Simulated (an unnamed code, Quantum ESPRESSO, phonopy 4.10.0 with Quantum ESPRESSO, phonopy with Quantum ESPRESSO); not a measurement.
# LiY (Pm-3m): converging finite-displacement phonons

Aim: how the phonons of LiY (Pm-3m) from displaced cells move with one setting.

Method: DFT PBEsol, plane waves, GBRV ultrasoft pseudopotentials (first level), in Quantum ESPRESSO 7.5.

The structure was built from a prototype and need not be the compound's stable phase.

**1. The structure**

The structure is cubic, space group Pm-3m (No. 221). Conventional cell: a = 3.716 Å, b = 3.716 Å, c = 3.716 Å, α = 90.00°, β = 90.00°, γ = 90.00°. Li has 8 Y at 3.22 Å nearest. Y has 8 Li at 3.22 Å nearest. Farther neighbours are not listed.

**2. A probe with smearing**

A cheap run with smearing and empty bands tells whether the crystal has a gap, which sets the smearing width and the k meshes later on.

This step: DFT PBEsol, scalar-relativistic, plane waves, PAW; PAW set soft_1 (unnamed code).

input.yaml reads:

```yaml
crystal:
  lattice:
    - [3.71568699, 0.0, 0.0]
    - [0.0, 3.71568699, 0.0]
    - [0.0, 0.0, 3.71568699]
  atoms:
    - { symbol: Li, position: [0.0, 0.0, 0.0] }
    - { symbol: "Y", position: [0.5, 0.5, 0.5] }
kpoints:
  mp_grid: { grid: [6, 6, 6] }
hamiltonian:
  xc: pbesol
  pseudopotentials: { kind: paw, paw: { folder: soft_1 }, xc_functional: pbe }
scf:
  occupations: { method: gaussian, width: 0.1 }
output:
  forces: true
  stress: true
  eigenvalues: true
```

Run with:

```sh
$ dft run input.yaml --threads 4 --pin off --max-ram 9216MiB --backend cpu --events-out ev --progress --plain --runs-dir out
```

Numbers of over 12 decimals in the logs are rounded to 6 here.

The program printed:

```text
Engine: dft, aarch64-unknown-linux-gnu
Pseudopotentials: kind: paw
Pseudopotential: Li, paw, valence charge 3, recommended cutoff 420 eV (normal), soft_1/Li.paw
Pseudopotential: Y, paw, valence charge 11, recommended cutoff 420 eV (normal), soft_1/Y.paw
Functional definition: PBEsol
  exchange = pbesol_x
  correlation = pbesol_c
Crystal: 2 atoms, lattice volume = 51.300 Å³
Basis set: ecut = 420 eV, 1021 PW (Γ), exchange–correlation on 50×50×50 points (8 copies of the dense FFT grid, shifted against one another)
Bands: 11, of which v1, the nominal top of the filled ones, is band 7 counted from 1 (6 counted from 0)
Symmetry: 48 space group operations
Space group: Pm-3m (ITA 221), of the structure as read, at distance tolerance 3.7e-5 Å
k-points: 20 of 216
Non-local potential: Li, projectors of the file, l = 0: 3, l = 1: 2, l = 2: 1
Non-local potential: Y, projectors of the file, l = 0: 3, l = 1: 2, l = 2: 2, l = 3: 1
[...]
E_ewald      = -817.268962
  E_core_change = 0.148773  (= ΣΔE_core)
  E_smearing   = -0.007725  (= −TS)
  E_closure    = -0.000000  (closes the sum)
  Σ components = -3997.784901   (vs F -3997.784901, Δ=0.00e0)
--- Forces (eV/Å), atoms counted from 1 ---
  atom   1  Li     0.00000000    -0.00000000     0.00000000
  atom   2  Y      0.00000000    -0.00000000    -0.00000000
  max |Σ_I F_I| component: 3.37e-29 eV/Å
--- Stress (GPa, compression-positive) ---
       -0.870462       0.000000       0.000000
        0.000000      -0.870462       0.000000
        0.000000       0.000000      -0.870462
  P = ⅓ Tr σ = -0.8705 GPa (-8.705 kbar)
--- Band table (eV; the first three rows and the last of 20) ---
  k-point 0: bands = [... 3 lower, -16.5212, -16.5212, 2.0703, 6.2579, 6.2579, 10.0857, 10.0857, 10.0857]
  k-point 1: bands = [... 3 lower, -16.5165, -16.5165, 2.3982, 6.2995, 6.3875, 9.2863, 9.2863, 10.1332]
  k-point 2: bands = [... 3 lower, -16.5069, -16.5069, 3.2105, 6.0266, 6.6788, 8.4287, 8.4287, 10.2313]
  k-point 19: bands = [... 3 lower, -16.6839, -16.6839, 5.4764, 5.4764, 5.4764, 10.7504, 10.7504, 10.7504]
[key lines of the parts left out:]
SCF converged after 6 iterations
Free energy (F): -3997.784901 eV
Fermi energy:    6.323271 eV
```

Run time: 0.45 s. Hardware: 4 threads of Arm Neoverse V1, shared host; peak memory 0.28 GiB.

Numbers from this step:

```
pressure          : -0.8705 GPa
volume per atom   : 25.65 Å³
gap on the k-mesh : 0 eV
```

No gap opens on this mesh, so smearing is kept; the start stands at -0.87 GPa.

**3. Relaxing the cell, Quantum ESPRESSO PBEsol**

A level has its own equilibrium cell, which is sought here. Plane waves with GBRV ultrasoft potentials: the basis doesn't move with the atoms and converges with the cutoff.

This step: DFT PBEsol, plane waves, GBRV ultrasoft pseudopotentials (Quantum ESPRESSO 7.5).

relax.py reads:

```python
import os
import numpy as np
from ase.io import read, write
from ase.calculators.espresso import Espresso, EspressoProfile
from ase.constraints import FixSymmetry
from ase.optimize import BFGS
from ase.filters import FrechetCellFilter

def calculator(label):
    return Espresso(profile=EspressoProfile(command='mpirun -n 4 pw.x -nk 4', pseudo_dir=os.path.abspath('pseudo')), directory=label,
                    pseudopotentials={'Li': 'Li.upf', 'Y': 'Y.upf'}, kpts=(12, 12, 12),
                    input_data=dict(ecutwfc=61.0, ecutrho=366.0, occupations='smearing', smearing='fd', degauss=0.00735, conv_thr=1e-10,
                                    mixing_beta=0.7, electron_maxstep=200, tprnfor=True, tstress=True, disk_io='none'))

atoms = read('POSCAR')
atoms.set_constraint(FixSymmetry(atoms, symprec=1e-3))
atoms.calc = calculator('relax')
opt = BFGS(FrechetCellFilter(atoms), trajectory='relax.traj')
if not opt.run(fmax=0.002, steps=80):
    raise RuntimeError('relaxation not converged')
print('cell', atoms.cell.cellpar().round(4), 'volume per atom', round(atoms.get_volume() / len(atoms), 4))
```

POSCAR reads:

```
Li Y 
 1.0000000000000000
     3.7156869900000000    0.0000000000000000    0.0000000000000000
     0.0000000000000000    3.7156869900000000    0.0000000000000000
     0.0000000000000000    0.0000000000000000    3.7156869900000000
 Li  Y  
   1   1
Direct
  0.0000000000000000  0.0000000000000000  0.0000000000000000
  0.5000000000000000  0.5000000000000000  0.5000000000000000
```

Run with:

```sh
$ python relax.py
```

The program printed:

```text
[clock times left out]
Step          Energy          fmax
BFGS:    0    -1455.903758        0.133815
BFGS:    1    -1455.904456        0.119976
BFGS:    2    -1455.907143        0.002474
BFGS:    3    -1455.907148        0.000092
cell [ 3.6821  3.6821  3.6821 90.     90.     90.    ] volume per atom 24.9611
```

Step by step:

```
step  energy less that of the first step (eV)  volume (Å³)
   1                                   0.0000        51.30
   2                                  -0.0007        51.15
   3                                  -0.0034        49.90
   4                                  -0.0034        49.92
```

```
conventional cell, symmetrised  before  after  change
                         a (Å)   3.716  3.682  -0.9 %
                         b (Å)   3.716  3.682  -0.9 %
                         c (Å)   3.716  3.682  -0.9 %
              volume (Å³/atom)   25.65  24.96  -2.7 %
```

The relaxed structure:

```xyz
2
Lattice="3.6821 0.0000 0.0000 0.0000 3.6821 0.0000 0.0000 0.0000 3.6821" Properties=species:S:1:pos:R:3 pbc="T T T"
Li    0.0000    0.0000    0.0000
Y     1.8411    1.8411    1.8411
```

Worked out from the results:

* volume per atom: 24.96 Å³

The cutoff is raised for this step, since the stress converges more slowly than the forces and a low one would shrink the cell.

**4. Displaced cells, k mesh 16×16×16**

At the zone centre all cells move alike, so single atoms of the unit cell are moved, by 0.02 Å along the few directions that symmetry leaves unlike.

forces.py reads:

```python
import os
import numpy as np
from ase.io import read, write
from ase.calculators.espresso import Espresso, EspressoProfile
from glob import glob

def calculator(label):
    return Espresso(profile=EspressoProfile(command='mpirun -n 4 pw.x -nk 4', pseudo_dir=os.path.abspath('pseudo')), directory=label,
                    pseudopotentials={'Li': 'Li.upf', 'Y': 'Y.upf'}, kpts=(16, 16, 16),
                    input_data=dict(ecutwfc=45.0, ecutrho=270.0, occupations='smearing', smearing='fd', degauss=0.00735, conv_thr=1e-10,
                                    mixing_beta=0.7, electron_maxstep=200, tprnfor=True, tstress=False, disk_io='none'))

forces = []
for name in sorted(glob('POSCAR-*')):
    atoms = read(name, format='vasp')
    atoms.calc = calculator(name.replace('POSCAR', 'disp'))
    forces.append(atoms.get_forces())
    print(name, 'energy', round(atoms.get_potential_energy(), 6), 'eV  largest force', round(float(abs(forces[-1]).max()), 5), 'eV/A', flush=True)
np.save('forces.npy', np.array(forces))
```

POSCAR reads:

```
Li Y 
 1.0000000000000000
     3.6821204000000001    0.0000000000000000    0.0000000000000000
     0.0000000000000000    3.6821204000000001    0.0000000000000000
     0.0000000000000000    0.0000000000000000    3.6821204000000001
 Li  Y  
   1   1
Direct
  0.0000000000000000  0.0000000000000000  0.0000000000000000
  0.5000000000000000  0.5000000000000000  0.5000000000000000
```

displace.py reads:

```python
import phonopy
from phonopy.interface.calculator import read_crystal_structure, write_supercells_with_displacements

cell, info = read_crystal_structure('POSCAR', interface_mode='vasp')
ph = phonopy.Phonopy(cell, supercell_matrix=[1, 1, 1], primitive_matrix='P')
ph.generate_displacements(distance=0.02)
write_supercells_with_displacements('vasp', ph.supercell, ph.supercells_with_displacements)
ph.save('phonopy_disp.yaml')
print(len(ph.supercells_with_displacements), 'displaced supercells of', len(ph.supercell), 'atoms')
```

Run with:

```sh
$ python displace.py
$ python forces.py
```

The program printed:

```text
POSCAR-001 energy -1455.90355 eV  largest force 0.05148 eV/A
POSCAR-002 energy -1455.903551 eV  largest force 0.05147 eV/A
```

The largest force component is 0.051 eV/Å. The forces are taken at 45 Ry, well under the cutoff of the relaxation, so they carry a larger basis error.

**5. From forces to phonons, k mesh 16×16×16**

Forces over shifts give the constants, symmetry fills in the rest, and the drift of the forces is removed so that the acoustic modes vanish at Γ.

phonons.py reads:

```python
import numpy as np
import phonopy

ph = phonopy.load('phonopy_disp.yaml', produce_fc=False, is_nac=False)
f = np.load('forces.npy')
ph.forces = f - f.mean(axis=1, keepdims=True)
ph.produce_force_constants()
ph.symmetrize_force_constants()
ph.run_qpoints([[0, 0, 0]])
print('THz', np.round(ph.qpoints.frequencies[0], 3))
ph.set_irreps([0, 0, 0], degeneracy_tolerance=0.05)
ph.show_irreps()
```

Run with:

```sh
$ python phonons.py
```

The program printed:

```text
THz [-0.     0.     0.     9.884  9.884  9.884]

-------------------------------
  Irreducible representations
-------------------------------
q-point: [0. 0. 0.]
Point group: m-3m
Point group at q-point: m-3m

Original rotation matrices:

     1         2         3         4         5         6
 --------  --------  --------  --------  --------  --------
  1  0  0  -1  0  0   0 -1  0   0  1  0  -1  0  0   1  0  0
  0  1  0   0 -1  0   1  0  0  -1  0  0   0 -1  0   0  1  0
  0  0  1   0  0 -1   0  0  1   0  0 -1   0  0  1   0  0 -1

     7         8         9        10        11        12
 --------  --------  --------  --------  --------  --------
  0  1  0   0 -1  0   1  0  0  -1  0  0   0 -1  0   0  1  0
 -1  0  0   1  0  0   0 -1  0   0  1  0  -1  0  0   1  0  0
  0  0  1   0  0 -1   0  0 -1   0  0  1   0  0 -1   0  0  1

    13        14        15        16        17        18
 --------  --------  --------  --------  --------  --------
 -1  0  0   1  0  0   0  1  0   0 -1  0   0  0  1   0  0 -1
  0  1  0   0 -1  0   1  0  0  -1  0  0   1  0  0  -1  0  0
  0  0 -1   0  0  1   0  0 -1   0  0  1   0  1  0   0 -1  0

    19        20        21        22        23        24
 --------  --------  --------  --------  --------  --------
  0  0  1   0  0 -1   0  0  1   0  0 -1   0  0  1   0  0 -1
  0 -1  0   0  1  0  -1  0  0   1  0  0   0  1  0   0 -1  0
  1  0  0  -1  0  0   0 -1  0   0  1  0  -1  0  0   1  0  0

    25        26        27        28        29        30
 --------  --------  --------  --------  --------  --------
  0  0 -1   0  0  1   0  0 -1   0  0  1   0  0 -1   0  0  1
  1  0  0  -1  0  0   0 -1  0   0  1  0  -1  0  0   1  0  0
  0 -1  0   0  1  0  -1  0  0   1  0  0   0  1  0   0 -1  0

    31        32        33        34        35        36
 --------  --------  --------  --------  --------  --------
  0  0 -1   0  0  1   0  1  0   0 -1  0   1  0  0  -1  0  0
[...]
37        38        39        40        41        42
 --------  --------  --------  --------  --------  --------
[...]
43        44        45        46        47        48
 --------  --------  --------  --------  --------  --------
[...]
Transformation matrix:

 1.000  0.000  0.000
 0.000  1.000  0.000
 0.000  0.000  1.000

Rotation matrices after transformation matrix:

     E         i        C4        S4       C4^2       sgh
 --------  --------  --------  --------  --------  --------
[...]
C4        S4       C4^2       sgh       C2        sgd
 --------  --------  --------  --------  --------  --------
[...]
C4^2       sgh       C2        sgd       C3        S6
 --------  --------  --------  --------  --------  --------
[...]
C2        sgd       C3        S6        C4        S4
 --------  --------  --------  --------  --------  --------
[...]
C3        S6        C2        sgd       C3        S6
 --------  --------  --------  --------  --------  --------
[...]
C4        S4        C3        S6        C4        S4
 --------  --------  --------  --------  --------  --------
[...]
0  1  0   0 -1  0   0  0  1   0  0 -1   0  0  1   0  0 -1
  1  0  0  -1  0  0   1  0  0  -1  0  0   0 -1  0   0  1  0

    C3        S6        C2        sgd       C3        S6
 --------  --------  --------  --------  --------  --------
  0 -1  0   0  1  0  -1  0  0   1  0  0   0 -1  0   0  1  0
  0  0  1   0  0 -1   0  0  1   0  0 -1   0  0 -1   0  0  1
 -1  0  0   1  0  0   0  1  0   0 -1  0   1  0  0  -1  0  0

    C2        sgd       C3        S6        C4        S4
 --------  --------  --------  --------  --------  --------
 -1  0  0   1  0  0   0  1  0   0 -1  0   1  0  0  -1  0  0
  0  0 -1   0  0  1   0  0 -1   0  0  1   0  0 -1   0  0  1
  0 -1  0   0  1  0  -1  0  0   1  0  0   0  1  0   0 -1  0

Character table:

  1 (  -0.000): T1u
    ( 3,   0.0) ( 3, 180.0) ( 1,   0.0) ( 1, 180.0) ( 1, 180.0) ( 1,   0.0)
    ( 1,   0.0) ( 1, 180.0) ( 1, 180.0) ( 1,   0.0) ( 1, 180.0) ( 1,   0.0)
    ( 1, 180.0) ( 1,   0.0) ( 1, 180.0) ( 1,   0.0) ( 0,   0.0) ( 0,   0.0)
    ( 1, 180.0) ( 1,   0.0) ( 0,   0.0) ( 0,   0.0) ( 1,   0.0) ( 1, 180.0)
    ( 0,   0.0) ( 0,   0.0) ( 1, 180.0) ( 1,   0.0) ( 0,   0.0) ( 0,   0.0)
    ( 1,   0.0) ( 1, 180.0) ( 0,   0.0) ( 0,   0.0) ( 1,   0.0) ( 1, 180.0)
    ( 0,   0.0) ( 0,   0.0) ( 1, 180.0) ( 1,   0.0) ( 0,   0.0) ( 0,   0.0)
    ( 1, 180.0) ( 1,   0.0) ( 0,   0.0) ( 0,   0.0) ( 1,   0.0) ( 1, 180.0)

  4 (   9.884): T1u
    ( 3,   0.0) ( 3, 180.0) ( 1,   0.0) ( 1, 180.0) ( 1, 180.0) ( 1,   0.0)
    ( 1,   0.0) ( 1, 180.0) ( 1, 180.0) ( 1,   0.0) ( 1, 180.0) ( 1,   0.0)
    ( 1, 180.0) ( 1,   0.0) ( 1, 180.0) ( 1,   0.0) ( 0,   0.0) ( 0,   0.0)
    ( 1, 180.0) ( 1,   0.0) ( 0,   0.0) ( 0,   0.0) ( 1,   0.0) ( 1, 180.0)
    ( 0,   0.0) ( 0,   0.0) ( 1, 180.0) ( 1,   0.0) ( 0,   0.0) ( 0,   0.0)
    ( 1,   0.0) ( 1, 180.0) ( 0,   0.0) ( 0,   0.0) ( 1,   0.0) ( 1, 180.0)
    ( 0,   0.0) ( 0,   0.0) ( 1, 180.0) ( 1,   0.0) ( 0,   0.0) ( 0,   0.0)
    ( 1, 180.0) ( 1,   0.0) ( 0,   0.0) ( 0,   0.0) ( 1,   0.0) ( 1, 180.0)
```

Worked out from the results:

```
highest optical zone-centre mode (no LO-TO term) : 329.7 cm⁻¹
lowest optical zone-centre mode                  : 329.7 cm⁻¹
```

No LO-TO term; unit eigenvectors of the mass-weighted matrix. The modes at Γ (shares of kinetic energy by element, %):

```
mode  frequency (cm⁻¹)  symmetry  Li %  Y %
   1               0.0       T1u     7   93
   2               0.0       T1u     7   93
   3               0.0       T1u     7   93
   4             329.7       T1u    93    7
   5             329.7       T1u    93    7
   6             329.7       T1u    93    7
```

Displacements in mode 4 (329.7 cm⁻¹), the largest set to 1:
```
Li1  0.00  0.00  1.00
Y2   0.00  0.00 -0.08
```

The lowest optical mode at Γ lies at 330 cm⁻¹.

**6. Displaced cells, k mesh 4×4×4**

Forces are sums over the zone, so the k mesh is scanned at a fixed cell.

forces.py: that of step 4 with these lines changed.

```diff
@@ -8,3 +8,3 @@
     return Espresso(profile=EspressoProfile(command='mpirun -n 4 pw.x -nk 4', pseudo_dir=os.path.abspath('pseudo')), directory=label,
-                    pseudopotentials={'Li': 'Li.upf', 'Y': 'Y.upf'}, kpts=(16, 16, 16),
+                    pseudopotentials={'Li': 'Li.upf', 'Y': 'Y.upf'}, kpts=(4, 4, 4),
                     input_data=dict(ecutwfc=45.0, ecutrho=270.0, occupations='smearing', smearing='fd', degauss=0.00735, conv_thr=1e-10,
```

POSCAR is that of step 4.

displace.py is that of step 4.

Run with:

```sh
$ python displace.py
$ python forces.py
```

The program printed:

```text
POSCAR-001 energy -1455.891714 eV  largest force 0.04947 eV/A
POSCAR-002 energy -1455.891715 eV  largest force 0.04943 eV/A
```

The largest force component is 0.049 eV/Å.

**7. From forces to phonons, k mesh 4×4×4**

phonons.py is that of step 5.

Run with:

```sh
$ python phonons.py
```

The program printed:

```text
THz [-0.     0.     0.     9.688  9.688  9.688]

-------------------------------
  Irreducible representations
-------------------------------
q-point: [0. 0. 0.]
Point group: m-3m
Point group at q-point: m-3m

Original rotation matrices:

     1         2         3         4         5         6
 --------  --------  --------  --------  --------  --------
  1  0  0  -1  0  0   0 -1  0   0  1  0  -1  0  0   1  0  0
  0  1  0   0 -1  0   1  0  0  -1  0  0   0 -1  0   0  1  0
  0  0  1   0  0 -1   0  0  1   0  0 -1   0  0  1   0  0 -1

     7         8         9        10        11        12
 --------  --------  --------  --------  --------  --------
[...]
13        14        15        16        17        18
 --------  --------  --------  --------  --------  --------
[...]
37        38        39        40        41        42
[...]
43        44        45        46        47        48
[...]
Transformation matrix:

 1.000  0.000  0.000
 0.000  1.000  0.000
 0.000  0.000  1.000

[...]
C4        S4       C4^2       sgh       C2        sgd
[...]
C4^2       sgh       C2        sgd       C3        S6
[...]
C2        sgd       C3        S6        C4        S4
[...]
C3        S6        C2        sgd       C3        S6
[...]
C4        S4        C3        S6        C4        S4
[...]
C3        S6        C2        sgd       C3        S6
 --------  --------  --------  --------  --------  --------
[...]
C2        sgd       C3        S6        C4        S4
 --------  --------  --------  --------  --------  --------
[...]
0  0 -1   0  0  1   0  0 -1   0  0  1   0  0 -1   0  0  1
  0 -1  0   0  1  0  -1  0  0   1  0  0   0  1  0   0 -1  0

Character table:

  1 (  -0.000): T1u
    ( 3,   0.0) ( 3, 180.0) ( 1,   0.0) ( 1, 180.0) ( 1, 180.0) ( 1,   0.0)
    ( 1,   0.0) ( 1, 180.0) ( 1, 180.0) ( 1,   0.0) ( 1, 180.0) ( 1,   0.0)
    ( 1, 180.0) ( 1,   0.0) ( 1, 180.0) ( 1,   0.0) ( 0,   0.0) ( 0,   0.0)
[...]
4 (   9.688): T1u
[...]
( 0,   0.0) ( 0,   0.0) ( 1, 180.0) ( 1,   0.0) ( 0,   0.0) ( 0,   0.0)
    ( 1, 180.0) ( 1,   0.0) ( 0,   0.0) ( 0,   0.0) ( 1,   0.0) ( 1, 180.0)
```

The highest optical mode goes from 330 cm⁻¹ in the first run to 323 cm⁻¹ in the same cell.

**8. The two compared: Quantum ESPRESSO PBEsol GBRV ultrasoft 45 (own cell), k 16x16x16 and Quantum ESPRESSO PBEsol GBRV ultrasoft 45, k 4x4x4**

Both runs label their modes, so like is set beside like.

Numbers from this step:

| Item | Value |
| --- | --- |
| root-mean-square difference | 6.55 cm⁻¹ |
| largest difference | 6.55 cm⁻¹ |

Optical modes, paired by symmetry label. Frequencies side by side, by row:

```
q (reciprocal lattice)  mode  Quantum ESPRESSO PBEsol GBRV ultrasoft 45 (own cell), k 16x16x16 (cm⁻¹)  Quantum ESPRESSO PBEsol GBRV ultrasoft 45, k 4x4x4 (cm⁻¹)
                 0 0 0     4                                                                    329.7                                                      323.2
                 0 0 0     5                                                                    329.7                                                      323.2
                 0 0 0     6                                                                    329.7                                                      323.2
```

The largest difference on the solved modes is 6.5 cm⁻¹, 2.0 % of the first level's highest frequency, on a mode that goes from 330 to 323 cm⁻¹.

**9. Displaced cells, k mesh 6×6×6**

forces.py: that of step 6 with these lines changed.

```diff
@@ -8,3 +8,3 @@
     return Espresso(profile=EspressoProfile(command='mpirun -n 4 pw.x -nk 4', pseudo_dir=os.path.abspath('pseudo')), directory=label,
-                    pseudopotentials={'Li': 'Li.upf', 'Y': 'Y.upf'}, kpts=(4, 4, 4),
+                    pseudopotentials={'Li': 'Li.upf', 'Y': 'Y.upf'}, kpts=(6, 6, 6),
                     input_data=dict(ecutwfc=45.0, ecutrho=270.0, occupations='smearing', smearing='fd', degauss=0.00735, conv_thr=1e-10,
```

POSCAR is that of step 6.

displace.py is that of step 6.

Run with:

```sh
$ python displace.py
$ python forces.py
```

The program printed:

```text
POSCAR-001 energy -1455.896654 eV  largest force 0.05122 eV/A
POSCAR-002 energy -1455.896655 eV  largest force 0.05118 eV/A
```

The largest force component is 0.051 eV/Å.

(Continued in part 2 of 2.)

[Host names and launcher messages were left out of these logs when they were recorded.]

[Logs are printed without paths, hosts, clocks, repeated set-up lines and the standing remarks that a program may print on its own settings, such as how far it seeks lower states.]

[Hosts, paths, dates, database ids (printed as entryN), source tags and the programs' standing remarks are cut or masked in the printed files.]
